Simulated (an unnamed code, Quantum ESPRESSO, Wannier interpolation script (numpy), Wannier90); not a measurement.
# Do two codes agree on the Hall response of 1T MoClI monolayer?, part 3 of 3

Aim: run one cell of 1T MoClI monolayer through two programs and see how far the Hall conductivities agree.

unnamed code, and Quantum ESPRESSO with Wannier90; PBE with U = 1 eV on Mo, plane waves, spinors with spin–orbit coupling; Wannier interpolation.

So far. Step 7 (Interpolation on dense meshes): On the meshes from coarse to fine the spin Hall component z:xy at 300 K reads -0.176, -0.179 and -0.180 (hbar/e) e²/h. The last step changes it by under 1 %, so at the Fermi energy the sum has settled for this model. Step 8 (The state with spin–orbit coupling, Quantum ESPRESSO): The run ends ferromagnetic, in the typed pattern.

## Step 12: Interpolation on dense meshes

Level of this step: Wannier interpolation of PBE+U plane-wave DFT on spinors with spin-orbit coupling, PseudoDojo norm-conserving fully relativistic potentials; rigid bands, intrinsic parts; majority spin along the axis (Wannier interpolation script (numpy)).

The same sums are made on Wannier90's model.

A script takes Wannier90's subspace and gauge as they are, with no iterations of its own, and reads the exact spin matrices. Pairs of states closer than 0.02 eV are damped in the spin and orbital sums (the key broadening serves the optics alone). Meshes are rounded to multiples of the Wannier mesh, and the results are averaged over the point group, which imposes its zeros and equalities. The cell holds 16.1 Å along the normal, vacuum included. Logs give S/cm of that cell; tables and results give the sheet's conductance, and components with a current or field along the normal have no meaning. The axis is that of the majority spin, which the programs print as a positive magnetization.

File berry.in:

```
seed = w
model = wannier90
reduce_mesh = true
fermi_energy = 1.23928
temperature = 300
threads = 4
electrons = 20
moments = 0.000 0.000 1.514  0.000 -0.000 0.023  0.000 -0.000 -0.001
meshes = 48 48 1  104 104 1  160 160 1
outer_window = -16.23 18.09
frozen_window = -16.23 3.42
broadening = 0.1
plane = -0.5 -0.5 -0.0  1 0 0  0 1 0
plane_points = 61
node_window = 0.2
node_mesh = 14
```

Launch:

```console
$ python berry.py berry.in
```

Output:

```text
Wannier interpolation of Berry-phase quantities

 bands 94, functions 28, k-points 16 (4 4 1), neighbours 8
 states in the outer window: 80 to 93; frozen: 25 to 27
 subspace: Omega_I = 33.9851 A^2 [...]; least singular value of the projections 2.05e-01; [...]; share on the trial orbitals 0.9353
 total spread 45.0759 A^2
   n      centre (A)                     spread (A^2)
   1    0.0000    0.0000    7.4227     3.3000
   2    0.0000    0.0000    7.1017     2.4373
   3    0.0000    0.0000    8.1513     1.3491
   4    0.0000    0.0000    8.1566     1.6255
   5    0.0000    0.0090    8.1300     1.4717
   6    0.0000    0.0139    8.1130     1.6075
[...]
sums are averaged over 6 operations of the point group (3 with time reversal)
 Fermi level of the model for 20 electrons at 300 K: 1.2528 eV (+14 meV from the typed one)
 model ready after 1 s

 anomalous Hall conductivity at the Fermi level (S/cm)
   mesh            T = 0: yz          zx          xy    |  T: yz          zx          xy       seconds   points summed
   48   48    1          0.0         0.0       -73.4  |         0.0         0.0       -72.7       1.0      2304
  104  104    1          0.0         0.0       -70.4  |         0.0         0.0       -73.3       0.9      2016
  160  160    1          0.0         0.0       -64.7  |         0.0         0.0       -73.0       1.9      4592
 mesh 48 48 1: spin Hall z:xy x:yz y:zx     -36.9      -2.5      -3.3; orbital     -32.1     -57.6      15.2; Nernst   0.000   0.000  -0.205
 mesh 104 104 1: spin Hall z:xy x:yz y:zx     -37.2      -2.5      -3.3; orbital     -31.8     -57.6      15.0; Nernst   0.000   0.000  -0.207
 mesh 160 160 1: spin Hall z:xy x:yz y:zx     -37.1      -2.5      -3.3; orbital     -32.0     -57.6      15.0; Nernst   0.000   0.000  -0.210
 largest part removed by the averaging on the shifted mesh 48 48 1 (noise of model and mesh): ahc 0, shc 0, ohc 1

 at the Fermi level, T = 300 K: states below 20.000, density of states 0.914 /eV a cell
 anomalous Nernst conductivity yz zx xy (A/(m K)):     0.000     0.000    -0.210
 plasma energies xx yy zz (eV):    1.496    1.496    0.000
 spin moment of the model (muB):    0.000    0.000    1.997
 orbital moment about the atoms (muB):   0.0000   0.0000   0.0625
 spin Hall conductivity ((hbar/e) S/cm); rows current, columns field
   x        -0.9        0.0        0.0
             0.0        0.9       -2.5
             0.0        3.3        0.0
   y         0.0        0.9        2.5
             0.9        0.0        0.0
            -3.3        0.0        0.0
   z         0.0      -37.1        0.0
            37.1        0.0        0.0
             0.0        0.0        0.0
 orbital (atom-centred) Hall conductivity ((hbar/e) S/cm); rows current, columns field
   x        62.5        0.0        0.0
             0.0      -62.5      -57.6
             0.0      -15.0        0.0
   y         0.0      -62.5       57.6
           -62.5        0.0        0.0
            15.0        0.0        0.0
   z         0.0      -32.0        0.0
            32.0        0.0        0.0
             0.0        0.0        0.0
[...]
curvature map on 61 x 61 points: largest |Omega| x y z (A^2)        1.4        1.5       48.1

 touching points of neighbouring bands within 0.2 eV: 0 found (0 s; the search isn't exhaustive)
    k (fractional)              lower band  E-EF (eV)  Chern number

 done after 7 s
```

It took 7.1 s on 4 threads of Arm Neoverse V1, shared host; peak memory 0.14 GiB; 19 s of CPU time.

The model follows the run's bands within 1.5 eV of the Fermi energy to 20 meV r.m.s. and 75 meV at worst, inside the 50 and 400 meV that were set as limits.

On the meshes from coarse to fine the Hall conductance at 300 K reads -0.303, -0.305 and -0.304 e²/h. The last step changes it by under 1 %, so at the Fermi energy the sum has settled for this model.

On the meshes from coarse to fine the spin Hall component z:xy at 300 K reads -0.154, -0.155 and -0.154 (hbar/e) e²/h. The last step changes it by under 1 %, so at the Fermi energy the sum has settled for this model.

## Step 13: Side by side

Potentials: norm-conserving in the unnamed code, norm-conserving in Quantum ESPRESSO (PseudoDojo in both, but not the same files for I). Cutoffs 870 and 925.2 eV, self-consistent meshes 6×6×1 and 6×6×1, smearing 0.05 and 0.05 eV. U acts on each program's own orbitals.

```csv
quantity,unnamed code,Quantum ESPRESSO
"Hall conductivity, xy (e²/h)",-0.378,-0.304
"Nernst conductivity, xy (nA/K)",-0.346,-0.339
spin Hall conductivity ((hbar/e) e²/h),-0.18,-0.154
"miss along the path near the Fermi energy, r.m.s. (eV)",0.01953,0.0201
```

The runs together. The anomalous Hall conductivity by shift of the Fermi energy, zero at the neutral filling:

```csv
shift of the Fermi energy (eV),unnamed code (e²/h),Quantum ESPRESSO (e²/h)
-1.50,0.182,0.211
-1.40,0.418,0.434
-1.30,0.54,0.438
-1.20,0.132,0.259
-1.10,0.359,0.399
-1.00,0.041,0.028
-0.90,0,0
-0.80,-0.003,-0.002
-0.65,-0.008,-0.008
-0.55,-0.011,-0.012
-0.45,-0.062,-0.055
-0.35,-0.279,-0.203
-0.25,-0.155,-0.12
-0.15,-0.246,-0.353
-0.05,-0.445,-0.393
0.00,-0.378,-0.304
0.05,-0.324,-0.269
0.15,-0.315,-0.305
0.25,-0.39,-0.418
0.35,-0.505,-0.558
0.45,-0.531,-0.615
0.55,-0.585,-0.767
0.65,-1.10,-1.03
0.80,-0.036,0.098
0.90,0.846,-0.884
1.00,-0.547,-1.54
1.10,-0.735,-1.43
1.20,0.013,-0.308
1.30,-0.356,-0.2
1.40,0.14,0.287
1.50,0.372,0.517
```

## Step 14: A check by hand

The log gives -73.0 S/cm for a cell 16.13 Å high. A sheet's conductance is that value times the height: -73.0 S/cm × 16.13×10⁻⁸ cm = -1.178×10⁻⁵ S. One quantum is e²/h = 3.874×10⁻⁵ S, so the sheet carries -0.304 e²/h, whatever the vacuum.

## Step 15: Summary of results

```yaml
hall_conductivity_xy_dft: -0.378 e²/h
hall_conductivity_xy_quantum_espresso: -0.304 e²/h
spin_hall_conductivity_dft: -0.18 (hbar/e) e²/h
spin_hall_conductivity_quantum_espresso: -0.154 (hbar/e) e²/h
direct_gap_above_the_lowest_28_bands: open
chern_numbers_of_the_planes: 1
```

**Reading.** The Hall conductivities, -0.378 and -0.304, differ by 20 % of the larger, more than the last mesh step of either sum. The cause can lie in the models or in the self-consistent states themselves; these runs don't tell which. A finite Chern number means a quantised Hall conductance where the Fermi energy lies in the gap. But these bands overlap the next ones in energy by 0.87 eV, so the system conducts: the index belongs to the lowest 28 bands, and no quantised response follows. A mesh can miss a narrow touching and give a false number, so a finite value wants a check on a finer mesh. Semilocal functionals can invert narrow gaps falsely. The spin Hall conductivities, -0.18 and -0.154, differ by 14 % of the larger. A shift of the Fermi energy by ±0.1 eV moves the largest component of the unnamed-code model between -0.445 and -0.306 e²/h. Over the scan the two curves (xy) lie furthest apart at a shift of 0.90 eV (0.846 against -0.884), which is 95 % of the larger curve's peak. Both models are summed by one script on like meshes, so this tests the states and the Wannier functions, not the sum. The spin operators differ too: projected for the unnamed code, exact for Quantum ESPRESSO. The self-consistent runs give net moments of 2.00 and 2.00 μB a cell. In the results only the spin Hall component with the spin along the moments is given; where spin–orbit splittings are small, it also hangs on the damping of close pairs (0.02 eV here). Only the intrinsic part is computed; wherever there are carriers, scattering adds side-jump and skew parts of either sign. The typed magnetic state was kept; it was not shown to be the lowest, and a real sample may order otherwise.

[Logs and program files are shortened in this print: banners, set-up blocks, solver, clock and traceback lines can be left out without a mark of their own.]

[Logs are printed without paths, hosts, clocks, repeated set-up lines and the standing remarks that a program may print on its own settings, such as how far it seeks lower states.]

[Hosts, paths, dates, database ids (printed as entryN), source tags and the programs' standing remarks are cut or masked in the printed files.]

[Where a cell is said to come from a database of computed structures, the database is the Materials Project.]

[Lattice constants of own cells that a recipe calls measured were typed without a cited source.]

[This study's Quantum ESPRESSO runs used version 7.5.]
